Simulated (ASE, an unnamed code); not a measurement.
## Σ19 (111) twist boundary in ZnCu (456 atoms): a reference run and its variants

The cell holds 456 atoms: 228 Cu and 228 Zn. Cell: a = 18.185 Å, b = 18.185 Å, c = 23.358 Å, α = 90.0°, β = 90.0°, γ = 120.0°. It derives from ZnCu (CsCl-type). CsCl-type ZnCu (a = 2.95 Å); two grains turned against each other by 46.83 deg about [111]; 1 x 1 coincidence cells, 2 lattice periods a grain, two boundaries a cell, upper grain shifted by [0, 0.524] of the boundary cell and opened by 1.46 Å, no atom removed; not relaxed, displaced by a Gaussian of 0.02 Å. Regions: lower grain, 228 atoms (114 Cu and 114 Zn); upper grain, 228 atoms (114 Cu and 114 Zn).

Geometry: as built.

Reference run: Kohn-Sham DFT, PBE, PAW (set soft_2), plane waves (unnamed code), cutoff 420 eV, Γ point, fermi-dirac smearing of 0.1 eV.

| Property | Result |
| --- | --- |
| r.m.s. force component | 0.2174 eV/Å |
| pressure | -1.188 GPa |
| spacing of highest filled and lowest empty level | 0.0446 eV |
| SCF cycles | 11 |
| time | 21 s on 1 × NVIDIA GB200 with 32 threads of Arm Neoverse V2, shared host |

**Question.** The same geometry is run again with each of these changes. How far do the results move, and how long does each run take?
- functional r2SCAN (500 eV)
- support functions medium
- cutoff 250 eV
- cutoff 200 eV
- accuracy high
- dispersion D4

Differences are against the plane-wave reference (Kohn-Sham DFT, PBE, PAW (set soft_2), plane waves), whose r.m.s. force component is 0.217 eV/Å. Energies are set beside the reference only for runs with its functional, potentials and electron count. The program adds a Pulay correction for the finite basis to its stress, so pressure follows the cutoff otherwise than in a code without one. Times are for 1 × NVIDIA GB200 with 32 threads of Arm Neoverse V2, shared host. The reference's time includes ELF and grids, which some other runs skip.

| run | Δ force, r.m.s. (meV/Å) | share of r.m.s. force (%) | Δ energy (meV/atom) | Δ pressure (GPa) | cycles | time | host memory (GiB) | planned on the GPU (GiB) |
| --- | --- | --- | --- | --- | --- | --- | --- | --- |
| reference | - | - | - | - | 11 | 21 s | 5.7 | 55 |
| functional r2SCAN (500 eV) | 55.9 | 25.7 | - | -4.70 | 14 | 33 s | 6.9 | 70 |
| support functions medium | 1.99 | 0.913 | -2.96 | 0.0078 | 23 | 49 s | 5.6 | 18 |
| cutoff 250 eV | 44.4 | 20.4 | 1799 | 0.160 | 13 | 13 s | 3.7 | 30 |
| cutoff 200 eV | 98.9 | 45.5 | 10996 | 1.84 | 15 | 12 s | 3.6 | 25 |
| accuracy high | 0.002 | 9.0e-4 | 0 | 0 | 13 | 21 s | 5.9 | 56 |
| dispersion D4 | 21.2 | 9.76 | - | -4.17 | 11 | 21 s | 5.7 | 55 |

Among the changes of functional, dispersion, potentials or spin set against this reference, functional r2SCAN (500 eV) moves the forces most, by 56 meV/Å r.m.s. (26 %). Among numerical settings the force difference runs from 0.002 meV/Å (accuracy high) to 99 meV/Å (cutoff 200 eV). At 456 atoms the run with support functions medium takes roughly 2.3 times the time of plane waves (whose run also made extra analyses, so the like-for-like ratio is larger), in 23 SCF cycles against 11. Differences between support functions and plane waves include what basis error the plane-wave run still has. 

[Hosts, paths, dates, database ids (printed as entryN), source tags and the programs' standing remarks are cut or masked in the printed files.]
